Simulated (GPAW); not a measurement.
## Ballistic transport through an Ir chain with a Sn atom bridging one bond, from relaxation to T(E)

How well does an Ir chain with a Sn atom bridging one bond conduct once its atoms have relaxed, and how much do cheaper levels lose?

Calculated with GPAW 26.7.0; GPAW LCAO, PAW setups; relaxation of the junction within the symmetry of its start, lead ends held, in the first sound run; inputs show where later runs differ.

**1. The structure**

The cell holds 17 atoms: 16 Ir and 1 Sn. Cell: a = 9.000 Å, b = 9.000 Å, c = 37.000 Å, α = 90.0°, β = 90.0°, γ = 90.0°. Regions: left lead, 8 atoms (8 Ir); channel, 1 atom (1 Sn); right lead, 8 atoms (8 Ir). Vacuum lies along a and b. The structure is stacked along c, and the current runs across the ab planes.

**2. Relaxing the atoms**

Transmission follows bond lengths closely, so the atoms between the held lead ends are relaxed first, within whatever symmetry the start has.

Input file run.py:

```python
import json
from ase import Atoms
from ase.constraints import FixAtoms
from ase.optimize import BFGS
from gpaw import GPAW, FermiDirac

device = Atoms(
    ['Ir', 'Ir', 'Ir', 'Ir', 'Ir', 'Ir', 'Ir', 'Ir', 'Sn', 'Ir', 'Ir', 'Ir', 'Ir', 'Ir', 'Ir', 'Ir', 'Ir'],
    positions=[
        [4.50000, 4.50000, 1.15000],
        [4.50000, 4.50000, 3.45000],
        [4.50000, 4.50000, 5.75000],
        [4.50000, 4.50000, 8.05000],
        [4.50000, 4.50000, 10.35000],
        [4.50000, 4.50000, 12.65000],
        [4.50000, 4.50000, 14.95000],
        [4.50000, 4.50000, 17.25000],
        [6.66899, 4.50000, 18.50000],
        [4.50000, 4.50000, 19.75000],
        [4.50000, 4.50000, 22.05000],
        [4.50000, 4.50000, 24.35000],
        [4.50000, 4.50000, 26.65000],
        [4.50000, 4.50000, 28.95000],
        [4.50000, 4.50000, 31.25000],
        [4.50000, 4.50000, 33.55000],
        [4.50000, 4.50000, 35.85000]],
    cell=[[9.0, 0.0, 0.0], [0.0, 9.0, 0.0], [0.0, 0.0, 37.0]],
    pbc=True)

device.set_constraint(FixAtoms([0, 1, 2, 3, 4, 5, 6, 10, 11, 12, 13, 14, 15, 16]))
device.calc = GPAW(mode='lcao', basis='dzp', xc='PBE', h=0.18,
                   kpts={'size': (1, 1, 2), 'gamma': True},
                   symmetry={'tolerance': 1e-3, 'extra_ids': [1, 1, 1, 1, 1, 1, 1, 0, 0, 0, 1, 1, 1, 1, 1, 1, 1]},
                   occupations=FermiDirac(0.1), maxiter=250,
                   mixer=dict(beta=0.1, nmaxold=8, weight=100.0),
                   convergence=dict(density=0.0001), txt='relax.txt')
path = []
opt = BFGS(device, maxstep=0.15)
opt.attach(lambda: path.append((device.get_potential_energy(), device.positions.tolist(), device.get_forces().tolist())))
relaxed = bool(opt.run(fmax=0.05, steps=50))
json.dump(dict(relaxed=relaxed, path=path, positions=device.positions.tolist(), moments=device.get_magnetic_moments().tolist(),
               forces=device.get_forces(apply_constraint=False).tolist()), open('result.json', 'w'))
```

Command:

```bash
> OMP_NUM_THREADS=1 OPENBLAS_NUM_THREADS=1 python run.py
```

The log of the run:

```text
Step          Energy          fmax
BFGS:    0      -81.260731        2.218063
BFGS:    1      -81.390357        1.298184
BFGS:    2      -81.484976        0.259805
BFGS:    3      -81.486921        0.198960
BFGS:    4      -81.490374        0.418660
BFGS:    5      -81.494151        0.437287
BFGS:    6      -81.537379        1.125819
BFGS:    7      -81.591066        1.537630
BFGS:    8      -81.751253        0.609194
BFGS:    9      -81.870388        0.788388
BFGS:   10      -81.959723        0.810414
BFGS:   11      -82.005959        0.592336
BFGS:   12      -82.020174        0.512996
BFGS:   13      -82.030567        0.366634
BFGS:   14      -82.037811        0.103076
BFGS:   15      -82.038659        0.085208
BFGS:   16      -82.032528        0.359148
BFGS:   17      -82.038839        0.040626
```

Elapsed: 32 min, on 1 thread of Intel Xeon Platinum 8559C (Emerald Rapids), shared host; peak memory 1.9 GiB.

The steps of the relaxation:

```tsv
step	energy less that of the first step (eV)	largest force (eV/Å)
1	0.0000	2.2181
2	-0.1289	1.2982
3	-0.2221	0.2598
4	-0.2242	0.1990
5	-0.2278	0.4187
6	-0.2324	0.4373
7	-0.2849	1.1258
8	-0.3514	1.5376
9	-0.5143	0.6092
10	-0.6430	0.7884
11	-0.7373	0.8104
12	-0.7845	0.5923
13	-0.7990	0.5130
14	-0.8102	0.3666
15	-0.8190	0.1031
16	-0.8201	0.0852
17	-0.8149	0.3591
18	-0.8205	0.0406
```

The atoms that moved most (Å):

```tsv
atom	dx	dy	dz	length
Ir10	-0.900	0.000	0.044	0.901
Ir8	-0.900	0.000	-0.044	0.901
Sn9	-0.825	0.000	0.000	0.825
```

The relaxation lowered the energy of the cell by 0.821 eV (energies extrapolated to zero smearing; the optimiser's log prints free energies). The largest force left on a free atom is 0.041 eV/Å.

**3. Double-zeta polarised basis**

The script solves lead and junction separately, takes H and S in the orbital basis, and joins semi-infinite leads through their self-energies; the dzp basis is the working standard.

This step: GPAW LCAO, PAW setups; Landauer transmission from Green's functions with principal layers (ASE), zero bias (GPAW 26.7.0).

Input file run.py:

```python
import json
import numpy as np
from ase import Atoms
from ase.transport.calculators import TransportCalculator
from gpaw import GPAW, FermiDirac
from gpaw.lcao.tools import get_lcao_hamiltonian
from scipy.linalg import eigh

# The junction with lead layers at both ends, along the third cell vector
device = Atoms(
    ['Ir', 'Ir', 'Ir', 'Ir', 'Ir', 'Ir', 'Ir', 'Ir', 'Sn', 'Ir', 'Ir', 'Ir', 'Ir', 'Ir', 'Ir', 'Ir', 'Ir'],
    positions=[
        [4.50000, 4.50000, 1.15000],
        [4.50000, 4.50000, 3.45000],
        [4.50000, 4.50000, 5.75000],
        [4.50000, 4.50000, 8.05000],
        [4.50000, 4.50000, 10.35000],
        [4.50000, 4.50000, 12.65000],
        [4.50000, 4.50000, 14.95000],
        [3.59999, 4.50000, 17.20639],
        [5.84372, 4.50000, 18.50000],
        [3.59999, 4.50000, 19.79361],
        [4.50000, 4.50000, 22.05000],
        [4.50000, 4.50000, 24.35000],
        [4.50000, 4.50000, 26.65000],
        [4.50000, 4.50000, 28.95000],
        [4.50000, 4.50000, 31.25000],
        [4.50000, 4.50000, 33.55000],
        [4.50000, 4.50000, 35.85000]],
    cell=[[9.0, 0.0, 0.0], [0.0, 9.0, 0.0], [0.0, 0.0, 37.0]],
    pbc=True)

# One principal layer of the lead: the first 5 atoms of the device
lead = Atoms(
    ['Ir', 'Ir', 'Ir', 'Ir', 'Ir'],
    positions=[
        [4.50000, 4.50000, 1.15000],
        [4.50000, 4.50000, 3.45000],
        [4.50000, 4.50000, 5.75000],
        [4.50000, 4.50000, 8.05000],
        [4.50000, 4.50000, 10.35000]],
    cell=[[9.0, 0.0, 0.0], [0.0, 9.0, 0.0], [0.0, 0.0, 11.5]],
    pbc=True)

settings = dict(mode='lcao', basis='dzp', xc='PBE', h=0.2,
                occupations=FermiDirac(0.1), maxiter=250,
                mixer=dict(beta=0.1, nmaxold=8, weight=100.0),
                convergence=dict(density=0.0001))
energies = np.arange(-2, 2 + 1e-9, 0.025)
eta = 0.0001
n1, n2 = 1, 1
# k and -k transmit alike, so half of the mesh across the current serves
mesh = [(i, j) for i in range(n1) for j in range(n2) if (i, j) <= (-i % n1, -j % n2)]
weights = np.array([1 if (i, j) == (-i % n1, -j % n2) else 2 for i, j in mesh]) / (n1 * n2)

# [... helper functions left out ...]
fermi_lead = ground_state(lead, (1, 1, 10), 'lead.txt')
fermi_device = ground_state(device, (1, 1, 2), 'device.txt')
# [... loop over the mesh left out, but for ...]
        # Shift the lead onto the potential of the device's first layer
        shift = ((H[:, 0, 0] - H0[:, 0, 0]) / S0[0, 0]).real.mean()
# [...]
kT = 8.617333e-5 * 300
bias = [0.1, 0.2, 0.5, 1.0, 1.5, 2.0]
# [... integrals and printing left out ...]
```

The log of the run:

```text
basis functions: device 455, principal layer 135
Fermi level: lead -3.8817 eV, device -3.6628 eV; lead shifted by -0.0162 eV
largest coupling past the next layer 1.48e-06 eV, largest misfit of the first layer 0.084 eV
  E-E_F (eV)   T (one spin)  [channel counts left out]
    -2.000    2.7023e+00
    -1.975    2.6852e+00
    -1.950    2.6688e+00
    -1.925    2.6506e+00
    -1.900    2.6290e+00
    -1.875    2.5983e+00
    -1.850    2.5653e+00
    -1.825    2.5255e+00
    -1.800    2.4804e+00
    -1.775    2.4318e+00
    -1.750    2.3705e+00
    -1.725    2.3317e+00
    -1.700    2.2862e+00
    -1.675    2.2477e+00
    -1.650    2.2190e+00
    -1.625    2.2026e+00
[...]
1.825    9.9190e-01
     1.850    9.9478e-01
     1.875    9.9717e-01
     1.900    9.9821e-01
     1.925    9.9855e-01
     1.950    9.9866e-01
     1.975    9.9643e-01
     2.000    9.9277e-01
conductance at 300 K: 3.1559 G0 a cell; thermopower 7.575 uV/K
current from the zero-bias T(E) at 0.1 V: 24.381 uA
current from the zero-bias T(E) at 0.2 V: 48.507 uA
current from the zero-bias T(E) at 0.5 V: 120.8 uA
current from the zero-bias T(E) at 1.0 V: 241.22 uA
current from the zero-bias T(E) at 1.5 V: 363.99 uA
current from the zero-bias T(E) at 2.0 V: 474.18 uA
```

Elapsed: 3.3 min, on 1 thread; peak memory 1.4 GiB.

Numbers from this step:

| Item | Value |
| --- | --- |
| conductance | 3.156 G₀ |
| largest coupling past the next principal layer | 1.48e-6 eV |
| largest misfit of the first principal layer | 0.08433 eV |
| shift that aligns the lead | -0.01625 eV |
| basis functions of the junction | 455 |
| basis functions of a principal layer | 135 |
| transmission at the Fermi level (one spin) | 3.176 |

One spin. The transmission, zone mean by energy, zero at the Fermi level:

energy (eV), transmission, zone mean and a bar from the least value:
```
   -2.000       2.70 ###############
   -1.900       2.63 ##############
   -1.800       2.48 #############
   -1.700       2.29 ###########
   -1.600       2.20 ###########
   -1.500       2.32 ############
   -1.400       2.59 ##############
   -1.300       2.86 ################
   -1.200       2.77 ################
   -1.100       3.04 ##################
   -1.000       3.45 ######################
   -0.900       3.85 #########################
   -0.800       4.11 ###########################
   -0.700       4.35 #############################
   -0.650       4.42 ##############################
   -0.600       4.38 ##############################
   -0.500       4.13 ###########################
   -0.400       3.87 #########################
   -0.300       3.69 ########################
   -0.200       3.56 ######################
   -0.100       3.41 #####################
    0.000       3.18 ###################
    0.100       2.82 ################
    0.200       2.67 ###############
    0.300       2.49 #############
    0.400       2.33 ############
    0.500       2.19 ###########
    0.600       2.06 #########
    0.700       1.95 ########
    0.800       1.83 #######
    0.900       1.77 #######
    1.000       1.78 #######
    1.100       1.81 #######
    1.200       1.88 ########
    1.300       1.98 #########
    1.400       1.99 #########
    1.500       1.50 ####
    1.600       1.09 #
    1.700       0.99 
    1.800       0.99 
    1.900       1.00 
    2.000       0.99
```

Not self-consistent under bias; the bias window is split evenly. The current through one cell, from the zero-bias transmission by bias:

```tsv
bias (V)	current through one cell, from the zero-bias transmission (μA)
0.100	24.4
0.200	48.5
0.500	121
1.000	241
1.500	364
2.000	474
```

The transmission of the three most open eigenchannels by energy, zero at the Fermi level:

```tsv
energy (eV)	channel 1	channel 2	channel 3
-2.000	0.944	0.720	0.594
-1.900	0.924	0.627	0.571
-1.800	0.910	0.677	0.524
-1.700	0.901	0.706	0.535
-1.600	0.895	0.739	0.558
-1.500	0.892	0.776	0.628
-1.400	0.899	0.806	0.789
-1.300	0.937	0.813	0.631
-1.200	0.930	0.887	0.475
-1.100	0.965	0.919	0.599
-1.000	0.978	0.947	0.639
-0.900	0.992	0.972	0.756
-0.800	0.994	0.986	0.786
-0.700	0.987	0.975	0.833
-0.600	0.991	0.976	0.951
-0.500	0.996	0.975	0.931
-0.400	0.993	0.957	0.918
-0.300	0.995	0.915	0.895
-0.200	0.980	0.918	0.846
-0.100	0.960	0.881	0.813
0.000	0.899	0.813	0.747
0.100	0.924	0.765	0.683
0.200	0.987	0.837	0.630
0.300	0.931	0.843	0.577
0.400	0.871	0.841	0.524
0.500	0.836	0.817	0.472
0.600	0.827	0.773	0.418
0.700	0.822	0.737	0.359
0.800	0.807	0.714	0.301
0.900	0.871	0.707	0.193
1.000	0.893	0.718	0.170
1.100	0.901	0.756	0.154
1.200	0.905	0.832	0.140
1.300	0.948	0.907	0.127
1.400	0.967	0.911	0.111
1.500	0.917	0.495	0.0919
1.600	0.929	0.0931	0.0681
1.700	0.948	0.0403	0.00532
1.800	0.974	0.0141	0.00127
1.900	0.995	0.00212	6.3e-4
2.000	0.993	7.8e-7	6.7e-11
```

Couplings past the next layer reach 1.5e-6 eV, small enough to drop; the matrix elements of the cell's first layer differ from the bulk lead's by up to 0.084 eV. That layer keeps its own values in the calculation, and only beyond it is the lead taken as perfect. The Fermi levels of lead and junction count from different zeros of potential, one for each periodic cell; with both set to zero, the small remaining shift is what aligns them. Without spin-orbit coupling, which is large for these atoms, channel counts and T are those of the scalar-relativistic bands. By hand: G = 3.156 × 77.48 μS = 245 μS, a resistance of 4.09 kΩ; at 0.1 V a linear junction would pass 24.5 μA, and the integral over the bias window gives 24.4 μA.

**4. Single-zeta polarised basis**

The second zeta is dropped, the polarisation orbitals stay.

run.py: that of step 3 with these lines changed.

```diff
@@ -44,3 +44,3 @@
 
-settings = dict(mode='lcao', basis='dzp', xc='PBE', h=0.2,
+settings = dict(mode='lcao', basis='szp(dzp)', xc='PBE', h=0.2,
                 occupations=FermiDirac(0.1), maxiter=250,
```

The log of the run:

```text
basis functions: device 254, principal layer 75
Fermi level: lead -3.5970 eV, device -3.4026 eV; lead shifted by -0.0111 eV
largest coupling past the next layer 1.48e-06 eV, largest misfit of the first layer 0.086 eV
  E-E_F (eV)   T (one spin)  [channel counts left out]
    -2.000    2.6565e+00
    -1.975    2.6300e+00
    -1.950    2.6040e+00
    -1.925    2.5721e+00
    -1.900    2.5350e+00
    -1.875    2.4934e+00
    -1.850    2.4484e+00
    -1.825    2.4024e+00
    -1.800    2.3565e+00
    -1.775    2.3136e+00
    -1.750    2.2765e+00
    -1.725    2.2478e+00
    -1.700    2.2301e+00
    -1.675    2.2255e+00
    -1.650    2.2353e+00
    -1.625    2.2599e+00
[...]
1.825    1.0177e+00
     1.850    1.0171e+00
     1.875    1.0140e+00
     1.900    1.0070e+00
     1.925    9.9434e-01
     1.950    9.7570e-01
     1.975    9.6431e-01
     2.000    9.5022e-01
conductance at 300 K: 3.1859 G0 a cell; thermopower 6.734 uV/K
current from the zero-bias T(E) at 0.1 V: 24.637 uA
current from the zero-bias T(E) at 0.2 V: 49.016 uA
current from the zero-bias T(E) at 0.5 V: 121.22 uA
current from the zero-bias T(E) at 1.0 V: 241.54 uA
current from the zero-bias T(E) at 1.5 V: 363.85 uA
current from the zero-bias T(E) at 2.0 V: 472.46 uA
```

It took 2 min on 1 thread; peak memory 1.3 GiB.

This step gave:

| Property | Result |
| --- | --- |
| conductance | 3.186 G₀ |
| largest misfit of the first principal layer | 0.08555 eV |
| shift that aligns the lead | -0.01111 eV |
| basis functions of the junction | 254 |
| basis functions of a principal layer | 75 |
| transmission at the Fermi level (one spin) | 3.202 |

One spin. The transmission, zone mean by energy, zero at the Fermi level:

```tsv
energy (eV)	transmission, zone mean
-2.000	2.66
-1.900	2.53
-1.800	2.36
-1.700	2.23
-1.600	2.30
-1.500	2.57
-1.425	2.72
-1.400	2.68
-1.300	2.26
-1.200	2.56
-1.100	2.88
-1.000	3.23
-0.900	3.66
-0.800	3.97
-0.700	4.25
-0.625	4.41
-0.600	4.40
-0.500	4.15
-0.400	3.87
-0.300	3.68
-0.200	3.57
-0.100	3.42
0.000	3.20
0.100	2.69
0.200	2.64
0.300	2.47
0.400	2.32
0.500	2.19
0.600	2.07
0.700	1.96
0.800	1.85
0.900	1.89
1.000	1.93
1.100	2.02
1.200	2.07
1.300	1.71
1.400	1.20
1.500	1.05
1.600	1.02
1.700	1.01
1.800	1.02
1.900	1.01
2.000	0.950
```

Not self-consistent under bias; the bias window is split evenly. Table of current through one cell, from the zero-bias transmission by bias:

```tsv
bias (V)	current through one cell, from the zero-bias transmission (μA)
0.100	24.6
0.200	49.0
0.500	121
1.000	242
1.500	364
2.000	472
```

The transmission of the three most open eigenchannels by energy, zero at the Fermi level:

```tsv
energy (eV)	channel 1	channel 2	channel 3
-2.000	0.931	0.634	0.614
-1.900	0.917	0.667	0.500
-1.800	0.907	0.693	0.526
-1.700	0.902	0.715	0.567
-1.600	0.902	0.737	0.655
-1.500	0.923	0.813	0.740
-1.400	0.994	0.878	0.634
-1.300	0.996	0.867	0.195
-1.200	0.977	0.904	0.451
-1.100	0.984	0.932	0.575
-1.000	0.992	0.957	0.632
-0.900	0.993	0.984	0.676
-0.800	0.991	0.989	0.740
-0.700	0.991	0.965	0.759
-0.600	0.987	0.983	0.936
-0.500	0.993	0.980	0.914
-0.400	0.989	0.968	0.901
-0.300	0.991	0.929	0.883
-0.200	0.992	0.921	0.842
-0.100	0.969	0.897	0.803
0.000	0.923	0.821	0.746
0.100	0.818	0.679	0.661
0.200	0.994	0.816	0.615
0.300	0.943	0.830	0.562
0.400	0.887	0.832	0.511
0.500	0.838	0.828	0.459
0.600	0.820	0.803	0.405
0.700	0.817	0.776	0.350
0.800	0.826	0.770	0.249
0.900	0.889	0.789	0.207
1.000	0.904	0.842	0.188
1.100	0.936	0.910	0.173
1.200	0.993	0.914	0.160
1.300	0.917	0.651	0.144
1.400	0.922	0.157	0.126
1.500	0.931	0.101	0.0129
1.600	0.948	0.0674	0.00100
1.700	0.973	0.0288	0.0110
1.800	0.996	0.0184	0.00242
1.900	0.992	0.0131	0.00194
2.000	0.950	1.3e-7	2.3e-9
```

The conductance, 3.19 G₀, lies 1.0 % above that of the dzp run.

**5. GPAW, sz: basis = "sz(dzp)"**

The minimal basis is the cheapest rung: no second zeta and no polarisation.

run.py: that of step 4 with these lines changed.

```diff
@@ -44,3 +44,3 @@
 
-settings = dict(mode='lcao', basis='szp(dzp)', xc='PBE', h=0.2,
+settings = dict(mode='lcao', basis='sz(dzp)', xc='PBE', h=0.2,
                 occupations=FermiDirac(0.1), maxiter=250,
```

The log of the run:

```text
basis functions: device 201, principal layer 60
Fermi level: lead -3.6006 eV, device -3.3984 eV; lead shifted by -0.0134 eV
largest coupling past the next layer 1.47e-06 eV, largest misfit of the first layer 0.042 eV
  E-E_F (eV)   T (one spin)  [channel counts left out]
    -2.000    2.6181e+00
    -1.975    2.5838e+00
    -1.950    2.5456e+00
[...]
1.975    9.5634e-01
     2.000    9.4011e-01
conductance at 300 K: 3.1636 G0 a cell; thermopower 7.137 uV/K
current from the zero-bias T(E) at 0.1 V: 24.456 uA
current from the zero-bias T(E) at 0.2 V: 48.601 uA
current from the zero-bias T(E) at 0.5 V: 120.03 uA
current from the zero-bias T(E) at 1.0 V: 239.95 uA
current from the zero-bias T(E) at 1.5 V: 360.95 uA
current from the zero-bias T(E) at 2.0 V: 467.34 uA
```

Elapsed: 94 s, on 1 thread; peak memory 1.3 GiB.

This step gave:

```yaml
conductance: 3.164 G₀
largest_coupling_past_the_next_principal_layer: 1.47e-6 eV
largest_misfit_of_the_first_principal_layer: 0.04157 eV
shift_that_aligns_the_lead: -0.01339 eV
basis_functions_of_the_junction: 201
basis_functions_of_a_principal_layer: 60
transmission_at_the_fermi_level_one_spin: 3.181
```

One spin. Transmission, zone mean against energy, zero at the Fermi level:

energy (eV), transmission, zone mean and a bar from the least value:
```
   -2.000       2.62 ###############
   -1.900       2.46 #############
   -1.800       2.28 ############
   -1.700       2.20 ###########
   -1.600       2.30 ############
   -1.500       2.58 ##############
   -1.400       2.89 #################
   -1.300       2.48 #############
   -1.200       2.60 ##############
   -1.100       2.79 ################
   -1.000       3.05 ##################
   -0.900       3.50 ######################
   -0.800       3.84 #########################
   -0.700       4.12 ############################
   -0.600       4.37 ##############################
   -0.500       4.18 ############################
   -0.400       3.88 ##########################
   -0.300       3.67 ########################
   -0.200       3.56 #######################
   -0.100       3.41 ######################
    0.000       3.18 ####################
    0.100       2.59 ##############
    0.200       2.60 ##############
    0.300       2.44 #############
    0.400       2.30 ############
    0.500       2.17 ###########
    0.600       2.05 ##########
    0.700       1.95 #########
    0.800       1.90 ########
    0.900       1.93 #########
    1.000       1.98 #########
    1.100       2.06 ##########
    1.200       2.00 #########
    1.300       1.51 #####
    1.400       1.12 ##
    1.500       1.02 #
    1.600       1.01 #
    1.700       1.01 #
    1.800       1.02 #
    1.900       1.00 #
    2.000       0.94
```

The conductance, 3.16 G₀, lies 0.2 % above that of the dzp run.

[end of part 1 of 2]

[Logs are printed without paths, hosts, clocks, repeated set-up lines and the standing remarks that a program may print on its own settings, such as how far it seeks lower states.]

[Hosts, paths, dates, database ids (printed as entryN), source tags and the programs' standing remarks are cut or masked in the printed files.]
